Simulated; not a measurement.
Records of electronic-structure calculations.

### Stretching the Sn chain started as a zigzag

The cell holds 2 atoms: 2 Sn. Its edges and angles: a = 9.000 Å, b = 7.500 Å, c = 6.011 Å, α = 90.0°, β = 90.0°, γ = 90.0°. Vacuum lies along a and b. The structure's axis is c.

| Item | Value |
| --- | --- |
| method | DFT PBE, plane waves, PAW; relaxation at a fixed period (and 2 further levels or steps) |
| program | unnamed code |
| settings of one run | stretch 1.3, cutoff 420 eV, 1×1×14 k-mesh, Fermi-Dirac occupations, smearing width 0.05 eV, collinear spin, starting moments 0.5 0.5 μB |
| cost | 19 runs, 9.3 min in all on 4 threads of Arm Neoverse V1, shared host (the runs of this entry) |
| notes | In doubt: warnings of the run leave room for a lower electronic state (in some of the runs), so energies may not be the lowest and differences between runs may mislead. Values taken over the cell’s volume include its vacuum. The program’s warnings: seeded moment not kept. No search over magnetic orders was made; another may lie lower. |
| relaxed cell length | 4.624 Å |
| conductance at period × 0.88 | 2.57 G₀ |
| conductance at period × 1.0 | 2.00 G₀ |
| conductance at period × 1.13 | 2.00 G₀ |
| conductance at period × 1.3 | 3.00 G₀ |
| absolute moment at period × 0.88 | 0.709 μB |
| absolute moment at period × 1.0 | 0 μB |
| absolute moment at period × 1.3 | 0 μB |

The conductance goes from 2.57 G₀ at the shortest period to 3.00 G₀ at the longest, while the magnetic state changes too. At the relaxed period it forms two rows 1.50 Å apart, with 2.76 Å between atoms of unlike rows and 4.62 Å along a row: a zigzag.

[Hosts, paths, dates, database ids (printed as entryN), source tags and the programs' standing remarks are cut or masked in the printed files.]
